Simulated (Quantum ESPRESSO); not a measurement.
# AgB (Pm-3m): phonons by linear response

How does AgB (Pm-3m) vibrate, and is this structure a minimum?

Calculated with Quantum ESPRESSO 7.5; DFT LDA, scalar-relativistic, plane waves, JTH PAW pseudopotentials.

The structure was built from a prototype and need not be the compound's stable phase.

### Step 1. Starting point

The structure is cubic, space group Pm-3m (No. 221). Conventional cell: a = 3.045 Å, b = 3.045 Å, c = 3.045 Å, α = 90.00°, β = 90.00°, γ = 90.00°. Nearest to B lie 8 Ag at 2.64 Å. Nearest to Ag lie 8 B at 2.64 Å. Farther neighbours are not listed.

Structure file:

```
CELL_PARAMETERS angstrom
3.04475 0.00000 0.00000
0.00000 3.04475 0.00000
0.00000 0.00000 3.04475
ATOMIC_POSITIONS crystal
B 0.50000 0.50000 0.50000
Ag 0.00000 0.00000 0.00000
```

### Step 2. A probe with smearing

A cheap run with smearing and empty bands tells whether the crystal has a gap, which decides between fixed occupations and smearing later on.

Contents of probe.in:

```
&control
   calculation = 'scf'
   prefix = 'x'
   outdir = './tmp'
   pseudo_dir = './pseudo'
   tprnfor = .true.
   tstress = .true.
   verbosity = 'high'
/
&system
   ibrav = 1
   celldm(1) = 5.75374362
   nat = 2
   ntyp = 2
   ecutwfc = 40.0
   ecutrho = 200.0
   occupations = 'smearing'
   smearing = 'gaussian'
   degauss = 0.01
/
&electrons
   conv_thr = 1.0d-07
   mixing_beta = 0.7
   electron_maxstep = 100
/
ATOMIC_SPECIES
 B      10.8100  B.upf
 Ag    107.8682  Ag.upf
ATOMIC_POSITIONS crystal
 B      0.500000000   0.500000000   0.500000000
 Ag     0.000000000   0.000000000   0.000000000
K_POINTS automatic
 6 6 6 0 0 0
```

The run is started by

```sh
OMP_NUM_THREADS=1 mpirun -n 4 pw.x -nk 4 -in probe.in > probe.out
```

Log:

```text
[banners, grids, parts of the stress and lines that vanish by symmetry left out]
Program PWSCF v.7.5
     file B.upf: wavefunction(s)  2S 0S 2P 0P renormalized
     file Ag.upf: wavefunction(s)  0S 5P 0P 4D 0D renormalized
[...]
kinetic-energy cutoff     =      40.0000  Ry
     charge density cutoff     =     200.0000  Ry
     scf convergence threshold =      1.0E-07
[...]
Exchange-correlation= SLA PW NOGX NOGC
                           (   1   4   0   0   0   0   0)
[...]
48 Sym. Ops., with inversion, found
[...]
(     0          1          0      )
                  (     0          0          1      )
[...]
(  0.0000000  1.0000000  0.0000000 )
                  (  0.0000000  0.0000000  1.0000000 )
[...]
(     0         -1          0      )
[...]
(  0.0000000 -1.0000000  0.0000000 )
[...]
(     0          0          1      )
                  (     1          0          0      )
[...]
( -1.0000000  0.0000000  0.0000000 )
                  (  0.0000000  1.0000000  0.0000000 )
[...]
number of k points=    20  Gaussian smearing, width (Ry)=  0.0100
[...]
End of self-consistent calculation
[...]
the Fermi energy is    10.3460 ev
!    total energy              =    -356.26629467 Ry
[...]
convergence has been achieved in   8 iterations
[...]
atom    1 type  1   force =     0.00000000    0.00000000    0.00000000
     atom    2 type  2   force =     0.00000000    0.00000000    0.00000000
[...]
Total force =     0.000000     Total SCF correction =     0.000000
[...]
total   stress  (Ry/bohr**3)                   (kbar)     P=     -195.66
[...]
XML data file, charge density, pseudopotentials, collected wavefunctions

   JOB DONE.
```

It took 1.7 s on 4 MPI ranks of Arm Neoverse V2, shared host; 6.3 s of CPU time.

Numbers from this step:

```
volume per atom   : 14.11 Å³
pressure          : -19.57 GPa
gap on the k-mesh : 0 eV
```

No gap opens on this mesh, so smearing is kept; the start stands at -20 GPa.

### Step 3. Relaxing the cell and atoms

Frequencies change by per cents with a per cent of volume, so the structure is first brought to rest at this level of theory.

Contents of relax.in:

```
&control
   calculation = 'vc-relax'
   prefix = 'x'
   outdir = './tmp'
   pseudo_dir = './pseudo'
   tprnfor = .true.
   tstress = .true.
   forc_conv_thr = 2.0d-05
   etot_conv_thr = 1.0d-07
   nstep = 40
/
&system
   ibrav = 1
   celldm(1) = 5.75374362
   nat = 2
   ntyp = 2
   ecutwfc = 40.0
   ecutrho = 200.0
   occupations = 'smearing'
   smearing = 'mv'
   degauss = 0.02
/
&electrons
   conv_thr = 1.0d-11
   mixing_beta = 0.7
   electron_maxstep = 100
/
&ions
/
&cell
   press_conv_thr = 0.2
/
ATOMIC_SPECIES
 B      10.8100  B.upf
 Ag    107.8682  Ag.upf
ATOMIC_POSITIONS crystal
 B      0.500000000   0.500000000   0.500000000
 Ag     0.000000000   0.000000000   0.000000000
K_POINTS automatic
 10 10 10 0 0 0
```

The run is started by

```sh
OMP_NUM_THREADS=1 mpirun -n 4 pw.x -nk 4 -in relax.in > relax.out
```

Log:

```text
[banners, grids, parts of the stress and lines that vanish by symmetry left out]
[banner, memory and clock lines left out]
Program PWSCF v.7.5

[...]
kinetic-energy cutoff     =      40.0000  Ry
     charge density cutoff     =     200.0000  Ry
     scf convergence threshold =      1.0E-11
[...]
energy convergence thresh.=      1.0E-07
     force convergence thresh. =      2.0E-05
     press convergence thresh. =      2.0E-01
     Exchange-correlation= SLA PW NOGX NOGC
                           (   1   4   0   0   0   0   0)
[...]
48 Sym. Ops., with inversion, found
[...]
number of k points=    56  Marzari-Vanderbilt smearing, width (Ry)=  0.0200
[...]
End of self-consistent calculation
[...]
the Fermi energy is    10.2659 ev
!    total energy              =    -356.26713532 Ry
[...]
convergence has been achieved in  11 iterations
[...]
atom    1 type  1   force =     0.00000000    0.00000000    0.00000000
     atom    2 type  2   force =     0.00000000    0.00000000    0.00000000
     Total force =     0.000000     Total SCF correction =     0.000000
[...]
total   stress  (Ry/bohr**3)                   (kbar)     P=     -198.37
[...]
number of bfgs steps    =   0
[...]
CELL_PARAMETERS (alat=  5.75374362)
[...]
ATOMIC_POSITIONS (crystal)
B                0.5000000000        0.5000000000        0.5000000000
Ag               0.0000000000        0.0000000000        0.0000000000
[...]
New effective cutoffs (rho, wfc):  212.01   42.84
[...]
End of self-consistent calculation
[...]
the Fermi energy is    12.0818 ev
!    total energy              =    -356.28869395 Ry
[...]
convergence has been achieved in  14 iterations
[...]
atom    1 type  1   force =     0.00000000    0.00000000    0.00000000
     atom    2 type  2   force =     0.00000000    0.00000000    0.00000000
     Total force =     0.000000     Total SCF correction =     0.000000
[...]
total   stress  (Ry/bohr**3)                   (kbar)     P=     -134.84
[...]
number of bfgs steps    =   1
[...]
CELL_PARAMETERS (alat=  5.75374362)
[...]
ATOMIC_POSITIONS (crystal)
B                0.5000000000        0.5000000000        0.5000000000
Ag               0.0000000000        0.0000000000        0.0000000000
[...]
New effective cutoffs (rho, wfc):  236.07   47.70
[...]
End of self-consistent calculation
[...]
the Fermi energy is    15.3407 ev
!    total energy              =    -356.29639332 Ry
[...]
convergence has been achieved in  19 iterations
[...]
atom    1 type  1   force =     0.00000000    0.00000000    0.00000000
     atom    2 type  2   force =     0.00000000    0.00000000    0.00000000
     Total force =     0.000000     Total SCF correction =     0.000000
[...]
total   stress  (Ry/bohr**3)                   (kbar)     P=       86.02
[...]
number of bfgs steps    =   2
[...]
CELL_PARAMETERS (alat=  5.75374362)
[...]
ATOMIC_POSITIONS (crystal)
[...]
New effective cutoffs (rho, wfc):  226.85   45.84
[...]
End of self-consistent calculation
[...]
the Fermi energy is    14.0776 ev
!    total energy              =    -356.29820362 Ry
[...]
convergence has been achieved in  16 iterations
[...]
atom    1 type  1   force =     0.00000000    0.00000000    0.00000000
     atom    2 type  2   force =     0.00000000    0.00000000    0.00000000
     Total force =     0.000000     Total SCF correction =     0.000000
[...]
total   stress  (Ry/bohr**3)                   (kbar)     P=      -20.25
[...]
number of bfgs steps    =   3
[...]
CELL_PARAMETERS (alat=  5.75374362)
[...]
ATOMIC_POSITIONS (crystal)
[...]
New effective cutoffs (rho, wfc):  228.62   46.19
[...]
End of self-consistent calculation
[...]
the Fermi energy is    14.3185 ev
!    total energy              =    -356.29834178 Ry
[...]
convergence has been achieved in  11 iterations
[...]
atom    1 type  1   force =     0.00000000    0.00000000    0.00000000
     atom    2 type  2   force =     0.00000000    0.00000000    0.00000000
     Total force =     0.000000     Total SCF correction =     0.000000
[...]
total   stress  (Ry/bohr**3)                   (kbar)     P=       -2.09
[...]
number of bfgs steps    =   4
[...]
CELL_PARAMETERS (alat=  5.75374362)
[...]
ATOMIC_POSITIONS (crystal)
[...]
New effective cutoffs (rho, wfc):  228.83   46.23
[...]
End of self-consistent calculation
[...]
the Fermi energy is    14.3462 ev
!    total energy              =    -356.29834319 Ry
[...]
convergence has been achieved in  12 iterations
[...]
atom    1 type  1   force =     0.00000000    0.00000000    0.00000000
     atom    2 type  2   force =     0.00000000    0.00000000    0.00000000
     Total force =     0.000000     Total SCF correction =     0.000000
[...]
total   stress  (Ry/bohr**3)                   (kbar)     P=        0.06
[...]
number of bfgs steps    =   5
[...]
small trust_radius: resetting bfgs history
[...]
CELL_PARAMETERS (alat=  5.75374362)
[...]
ATOMIC_POSITIONS (crystal)
[...]
New effective cutoffs (rho, wfc):  228.82   46.23
[...]
End of self-consistent calculation
[...]
the Fermi energy is    14.3456 ev
!    total energy              =    -356.29834319 Ry
[...]
convergence has been achieved in   8 iterations
[...]
atom    1 type  1   force =     0.00000000    0.00000000    0.00000000
     atom    2 type  2   force =     0.00000000    0.00000000    0.00000000
     Total force =     0.000000     Total SCF correction =     0.000000
[...]
total   stress  (Ry/bohr**3)                   (kbar)     P=        0.01
[...]
bfgs converged in   7 scf cycles and   6 bfgs steps
[...]
End of BFGS Geometry Optimization
     Final enthalpy           =    -356.2983431886 Ry
     File ./tmp/x.bfgs deleted, as requested
[...]
CELL_PARAMETERS (alat=  5.75374362)
[...]
ATOMIC_POSITIONS (crystal)
B                0.5000000000        0.5000000000        0.5000000000
Ag               0.0000000000        0.0000000000        0.0000000000
[...]
Final scf calculation at the relaxed structure.
[...]
kinetic-energy cutoff     =      40.0000  Ry
     charge density cutoff     =     200.0000  Ry
     scf convergence threshold =      1.0E-13
[...]
press convergence thresh. =      2.0E-01
     Exchange-correlation= SLA PW NOGX NOGC
                           (   1   4   0   0   0   0   0)
[...]
48 Sym. Ops., with inversion, found
[...]
number of k points=    56  Marzari-Vanderbilt smearing, width (Ry)=  0.0200
[...]
End of self-consistent calculation
[...]
the Fermi energy is    14.3458 ev
!    total energy              =    -356.29803526 Ry
[...]
convergence has been achieved in  13 iterations
[...]
atom    1 type  1   force =     0.00000000    0.00000000    0.00000000
     atom    2 type  2   force =     0.00000000    0.00000000    0.00000000
     Total force =     0.000000     Total SCF correction =     0.000000
[...]
total   stress  (Ry/bohr**3)                   (kbar)     P=        0.82
[...]
XML data file, charge density, pseudopotentials, collected wavefunctions
```

The job ended after 18 s (4 MPI ranks).

Step by step:

| step | energy less that of the first step (eV) | largest force (eV/Å) | pressure (GPa) | volume (Å³) |
| --- | --- | --- | --- | --- |
| 1 | 0.0000 | 0.0000 | -19.84 | 28.23 |
| 2 | -0.2933 | 0.0000 | -13.48 | 25.47 |
| 3 | -0.3981 | 0.0000 | 8.60 | 21.67 |
| 4 | -0.4227 | 0.0000 | -2.02 | 23.01 |
| 5 | -0.4246 | 0.0000 | -0.21 | 22.74 |
| 6 | -0.4246 | 0.0000 | 0.01 | 22.71 |
| 7 | -0.4246 | 0.0000 | 0.00 | 22.71 |
| 8 | -0.4204 | 0.0000 | 0.08 | 22.71 |

```
conventional cell, symmetrised  before  after   change
                         a (Å)   3.045  2.832   -7.0 %
                         b (Å)   3.045  2.832   -7.0 %
                         c (Å)   3.045  2.832   -7.0 %
              volume (Å³/atom)   14.11  11.36  -19.5 %
```

The relaxed structure:

```
B Ag
1.0
     2.83195    0.00000    0.00000
     0.00000    2.83195    0.00000
     0.00000    0.00000    2.83195
B Ag
1 1
Direct
  0.50000 0.50000 0.50000
  0.00000 0.00000 0.00000
```

The last row of the table of steps is pw.x's closing run on a basis chosen anew for the final cell, so its energy can jump.

Numbers from this step:

| Item | Value |
| --- | --- |
| volume per atom | 11.36 Å³ |
| pressure | 0.08200 GPa |

The volume changes by -19.5 % from the cell with which this run began.

### Step 4. Self-consistent run for the response

The response is built on this ground state, so it is converged far tighter than an energy would need. Smearing stays on, as the first look found no gap above 0.3 eV.

Contents of scf.in:

```
&control
   calculation = 'scf'
   prefix = 'x'
   outdir = './tmp'
   pseudo_dir = './pseudo'
   tprnfor = .true.
   tstress = .true.
/
&system
   ibrav = 1
   celldm(1) = 5.3516065
   nat = 2
   ntyp = 2
   ecutwfc = 40.0
   ecutrho = 200.0
   occupations = 'smearing'
   smearing = 'mv'
   degauss = 0.02
/
&electrons
   conv_thr = 1.0d-12
   mixing_beta = 0.7
   electron_maxstep = 100
/
ATOMIC_SPECIES
 B      10.8100  B.upf
 Ag    107.8682  Ag.upf
ATOMIC_POSITIONS crystal
 B      0.500000000   0.500000000   0.500000000
 Ag     0.000000000   0.000000000   0.000000000
K_POINTS automatic
 12 12 12 0 0 0
```

The run is started by

```sh
OMP_NUM_THREADS=1 mpirun -n 4 pw.x -nk 4 -in scf.in > scf.out
```

Log:

```text
[banners, grids, parts of the stress and lines that vanish by symmetry left out]
[banner, memory and clock lines left out]
Program PWSCF v.7.5

[...]
kinetic-energy cutoff     =      40.0000  Ry
     charge density cutoff     =     200.0000  Ry
     scf convergence threshold =      1.0E-12
[...]
Exchange-correlation= SLA PW NOGX NOGC
                           (   1   4   0   0   0   0   0)
[...]
48 Sym. Ops., with inversion, found
[...]
number of k points=    84  Marzari-Vanderbilt smearing, width (Ry)=  0.0200
[...]
End of self-consistent calculation
[...]
the Fermi energy is    14.3970 ev
!    total energy              =    -356.29842050 Ry
[...]
convergence has been achieved in  12 iterations
[...]
atom    1 type  1   force =     0.00000000    0.00000000    0.00000000
     atom    2 type  2   force =     0.00000000    0.00000000    0.00000000
     Total force =     0.000000     Total SCF correction =     0.000000
[...]
total   stress  (Ry/bohr**3)                   (kbar)     P=        5.00
[...]
XML data file, charge density, pseudopotentials, collected wavefunctions
```

It took 3.5 s on 4 MPI ranks.

Numbers from this step:

- pressure: 0.5 GPa

The cell stands at 0.5 GPa, so the frequencies below are those of a cell under stress.

### Step 5. Levels on a dense mesh

The coupling is a sum over pairs of states at the Fermi level and needs a much denser mesh than the density does.

scf_fit.in, as its differences from scf.in of step 4:

```diff
@@ -18,5 +18,6 @@
    degauss = 0.02
+   la2F = .true.
 /
 &electrons
-   conv_thr = 1.0d-12
+   conv_thr = 1.0d-10
    mixing_beta = 0.7
@@ -31,2 +32,2 @@
 K_POINTS automatic
- 12 12 12 0 0 0
+ 24 24 24 0 0 0
```

The run is started by

```sh
OMP_NUM_THREADS=1 mpirun -n 4 pw.x -nk 4 -in scf_fit.in > scf_fit.out
```

Log:

```text
[banners, grids, parts of the stress and lines that vanish by symmetry left out]
[banner, memory and clock lines left out]
Program PWSCF v.7.5

[...]
kinetic-energy cutoff     =      40.0000  Ry
     charge density cutoff     =     200.0000  Ry
     scf convergence threshold =      1.0E-10
[...]
Exchange-correlation= SLA PW NOGX NOGC
                           (   1   4   0   0   0   0   0)
[...]
48 Sym. Ops., with inversion, found
[...]
number of k points=   455  Marzari-Vanderbilt smearing, width (Ry)=  0.0200
[...]
End of self-consistent calculation
[...]
the Fermi energy is    14.3622 ev
!    total energy              =    -356.29844378 Ry
[...]
convergence has been achieved in  10 iterations
[...]
atom    1 type  1   force =     0.00000000    0.00000000    0.00000000
     atom    2 type  2   force =     0.00000000    0.00000000    0.00000000
     Total force =     0.000000     Total SCF correction =     0.000000
[...]
total   stress  (Ry/bohr**3)                   (kbar)     P=        1.87
[...]
XML data file, charge density, pseudopotentials, collected wavefunctions
```

The job ended after 11 s (4 MPI ranks).

This step gave:

```yaml
pressure: 0.1870 GPa
```

### Step 6. Self-consistent run for the response

The run on the dense mesh left its levels for the electron-phonon sums; ph.x needs the ground state on the coarse mesh, so pw.x runs once more in the same folder.

scf.in is that of step 4.

The run is started by

```sh
OMP_NUM_THREADS=1 mpirun -n 4 pw.x -nk 4 -in scf.in > scf.out
```

Log:

```text
[banners, grids, parts of the stress and lines that vanish by symmetry left out]
[banner, memory and clock lines left out]
Program PWSCF v.7.5

[...]
kinetic-energy cutoff     =      40.0000  Ry
     charge density cutoff     =     200.0000  Ry
     scf convergence threshold =      1.0E-12
[...]
Exchange-correlation= SLA PW NOGX NOGC
                           (   1   4   0   0   0   0   0)
[...]
48 Sym. Ops., with inversion, found
[...]
number of k points=    84  Marzari-Vanderbilt smearing, width (Ry)=  0.0200
[...]
End of self-consistent calculation
[...]
the Fermi energy is    14.3970 ev
!    total energy              =    -356.29842050 Ry
[...]
convergence has been achieved in  12 iterations
[...]
atom    1 type  1   force =     0.00000000    0.00000000    0.00000000
     atom    2 type  2   force =     0.00000000    0.00000000    0.00000000
     Total force =     0.000000     Total SCF correction =     0.000000
[...]
total   stress  (Ry/bohr**3)                   (kbar)     P=        5.00
[...]
XML data file, charge density, pseudopotentials, collected wavefunctions
```

Wall time 3.5 s (4 MPI ranks).

Read from the output:

```yaml
pressure: 0.5 GPa
```

(Continued in part 2 of 3.)

[Host names and launcher messages were left out of these logs when they were recorded.]

[Logs are printed without paths, hosts, clocks, repeated set-up lines and the standing remarks that a program may print on its own settings, such as how far it seeks lower states.]

[Hosts, paths, dates, database ids (printed as entryN), source tags and the programs' standing remarks are cut or masked in the printed files.]
